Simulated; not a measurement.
Entries from a set of simulations; values are calculated unless marked as measured.

```cif
data_titeas2s
_symmetry_space_group_name_H-M 'P 1'
_symmetry_Int_Tables_number 1
_cell_length_a 3.5455
_cell_length_b 3.5455
_cell_length_c 45.3546
_cell_angle_alpha 90.000
_cell_angle_beta 90.000
_cell_angle_gamma 120.000
_cell_volume 493.75
loop_
_atom_site_label
_atom_site_type_symbol
_atom_site_fract_x
_atom_site_fract_y
_atom_site_fract_z
_atom_site_occupancy
Te1 Te 0.66667 0.33333 0.41672 1
Ti2 Ti 0.00000 0.00000 0.45860 1
S3 S 0.33333 0.66667 0.48610 1
As4 As 0.00000 0.00000 0.55233 1
As5 As 0.66667 0.33333 0.58328 1
_calc_subject 'The stack of 1T-TiSTe under arsenene, shifted by a third of the diagonal under a gate'
_calc_method 'plane-wave DFT, PBE-D3(BJ), built-in PAW (and 1 further level or step)'
_calc_program 'unnamed code'
_calc_settings_of_one_run 'cutoff 420 eV, 78×78×1 k-mesh, Fermi-Dirac occupations, smearing width 0.02585 eV, 2 layers, stack of 1T-TiSTe under arsenene, shifted by a third of the diagonal, gates one, above, added electrons 0, PAW set soft 2, distance from the layer to a gate 4.5 Å'
_calc_cost '11 runs, 31 min in all on 8 threads of Arm Neoverse V2, shared host (the runs of this entry)'
_calc_notes 'The program’s warnings: xc potential rough in thin density. The main runs have no spin polarisation; a magnetic state could lie lower and would change these results. Spin-orbit coupling is left out, which matters for the bands of elements this heavy.'
_calc_gap_with_uncharged_gates 'none'
_calc_gate_voltage_at_6x1e13_holes_per_cm2 '-3.87 V'
_calc_gate_voltage_at_11x1e13_electrons_per_cm2 '+7.37 V'
_calc_total_capacitance_near_9x1e13_electrons_per_cm2 '2.51 µF/cm²'
```

[Logs are printed without paths, hosts, clocks, repeated set-up lines and the standing remarks that a program may print on its own settings, such as how far it seeks lower states.]

[Hosts, paths, dates, database ids (printed as entryN), source tags and the programs' standing remarks are cut or masked in the printed files.]

[Maps of the electrostatic potential energy from the program leave out the sawtooth potential of an applied field or a dipole correction, so their vacuum need not be flat; planar profiles and work functions include it.]
